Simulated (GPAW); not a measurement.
# Polarising 1T-SnI2 monolayer with a field along the normal

The dipole of the cell at several fields, atoms fixed. What does the strongest field give, and what length does the slope stand for?

How it was computed: GPAW 26.7.0, plane waves (400 eV), PAW setups, PBE, 9×9 mesh, a dipole layer in the vacuum; geometry relaxed without an applied field with GPAW. The cell's area is 18.03 Å², and e/ε0 = 180.95 V Å.

What came out, but for one run:

| field (V/Å) | dipole (e Å) |
| --- | --- |
| −0.2 | −0.1128 |
| −0.1 | −0.0564 |
| −0.05 | −0.0282 |
| 0.05 | 0.0282 |
| 0.1 | 0.0564 |
| 0.2 | 0.1129 |
| 0.3 | ? |

To predict: What is the dipole at 0.3 V/Å?

**Working.** A line through the 6 points has the slope α = 0.564 e Å per V/Å and the intercept p₀ = 0.0000 e Å (r.m.s. residual 2.7e−05). At 0.3 V/Å it gives p = 0.0000 + 0.564 × 0.3 = 0.1693 e Å; the run gives 0.1693 e Å, so the response stays linear to 0.0 % of the induced part. Dividing by ε0 and the area: α/(ε0 A) = 0.564 × 180.95 / 18.03 = 5.66 Å, against 3.71 Å between the outer nuclei. For a gapped layer this length is t(1 − 1/ε), so it fixes ε only once a thickness t is chosen.

Caveats: This is the electronic response alone; ions that move would add to it in polar layers. No run was spin-polarised, so magnetic states weren't tested. Spin-orbit coupling is left out, which matters for the heavier atoms here.

Wall times in the study that this comes from, which may hold more runs than are used here (GPAW, PBE, SnI2, 3 atoms, k-mesh 9×9), all on 1 thread of AMD EPYC 7R13 (Zen 3), shared host:

| run | cutoff | runs | wall time |
| --- | --- | --- | --- |
| relaxation | 600 eV | 1 | 10 min |
| whole script | 400 eV | 8 | 28 s to 1.9 min each |
